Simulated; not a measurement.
Entries from a set of simulations; values are calculated unless marked as measured. Some values are withheld and marked by numbers in brackets.

```cif
data_bitei
_symmetry_space_group_name_H-M 'P 1'
_symmetry_Int_Tables_number 1
_cell_length_a 4.3396
_cell_length_b 4.3396
_cell_length_c 21.8181
_cell_angle_alpha 90.000
_cell_angle_beta 90.000
_cell_angle_gamma 120.000
_cell_volume 355.83
loop_
_atom_site_label
_atom_site_type_symbol
_atom_site_fract_x
_atom_site_fract_y
_atom_site_fract_z
_atom_site_occupancy
I1 I 0.66667 0.33333 0.41250 1
Bi2 Bi 0.00000 0.00000 0.50806 1
Te3 Te 0.33333 0.66667 0.58750 1
_calc_subject '1T-BiTeI monolayer in a perpendicular field'
_calc_method 'plane-wave DFT, PBE-D3(BJ), built-in PAW (set soft_1); PAW set soft_1 (and 1 further level or step)'
_calc_program 'unnamed code'
_calc_settings_of_one_run 'cutoff 420 eV, 12×12×1 k-mesh, smearing width 0.02585 eV, 1 layers, stack 1T-BiTeI monolayer, PAW set soft 1'
_calc_cost '4 runs, 3.6 min in all on 2 threads of Arm Neoverse V1, shared host (the runs of this entry)'
_calc_notes 'The program’s warnings: xc potential rough in thin density. Semilocal functionals give gaps that are too small, and excitons are not included. Spin-orbit coupling is left out, which matters for the bands of elements this heavy.'
_calc_gap_without_field '1.63 eV'
_calc_ionisation_energy_upper_face '5.55 eV'
_calc_electron_affinity_upper_face '3.92 eV'
_calc_step_between_the_vacuum_levels '[1]'
_calc_equivalent_conductor_thickness_atoms_held '6.11 Å'
```

Q: Give the missing entries.

[1] step between the vacuum levels (1T-BiTeI monolayer): -0.370 eV. The two faces differ: the vacuum level above lies 0.37 eV lower than the one below.

[Logs are printed without paths, hosts, clocks, repeated set-up lines and the standing remarks that a program may print on its own settings, such as how far it seeks lower states.]

[Hosts, paths, dates, database ids (printed as entryN), source tags and the programs' standing remarks are cut or masked in the printed files.]

[Maps of the electrostatic potential energy from the program leave out the sawtooth potential of an applied field or a dipole correction, so their vacuum need not be flat; planar profiles and work functions include it.]
